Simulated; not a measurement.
```
! title: Stretching the linear As chain
! method: DFT RPBE, plane waves, PAW; relaxation of a chain's period (and 2 further levels or steps)
! program: unnamed code
! settings of one run: cutoff 420 eV, 1×1×37 k-mesh, Fermi-Dirac occupations, smearing width 0.05 eV, collinear spin, starting moments 0.3 μB
! cost: 11 runs, 5.3 min in all on 4 threads of Arm Neoverse V2, shared host (the runs of this entry)
! notes: Values taken over the cell’s volume include its vacuum. The program’s warnings: seeded moment not kept. The lead’s cell of one atom keeps the chain straight and evenly spaced; a zigzag or dimerised form may lie lower.
! relaxed cell length: 2.350 Å
! conductance at period × 0.88: 3.00 G₀
! conductance at period × 1.0: 3.00 G₀
! conductance at period × 1.13: 3.00 G₀
! conductance at period × 1.3: 3.00 G₀
! absolute moment at period × 0.88: 0 μB
! absolute moment at period × 1.0: 0 μB
! absolute moment at period × 1.3: 0 μB
CELL_PARAMETERS angstrom
7.50000 0.00000 0.00000
0.00000 7.50000 0.00000
0.00000 0.00000 2.35010
ATOMIC_POSITIONS crystal
As 0.50000 0.50000 0.00000
```

[Logs are printed without paths, hosts, clocks, repeated set-up lines and the standing remarks that a program may print on its own settings, such as how far it seeks lower states.]

[Hosts, paths, dates, database ids (printed as entryN), source tags and the programs' standing remarks are cut or masked in the printed files.]
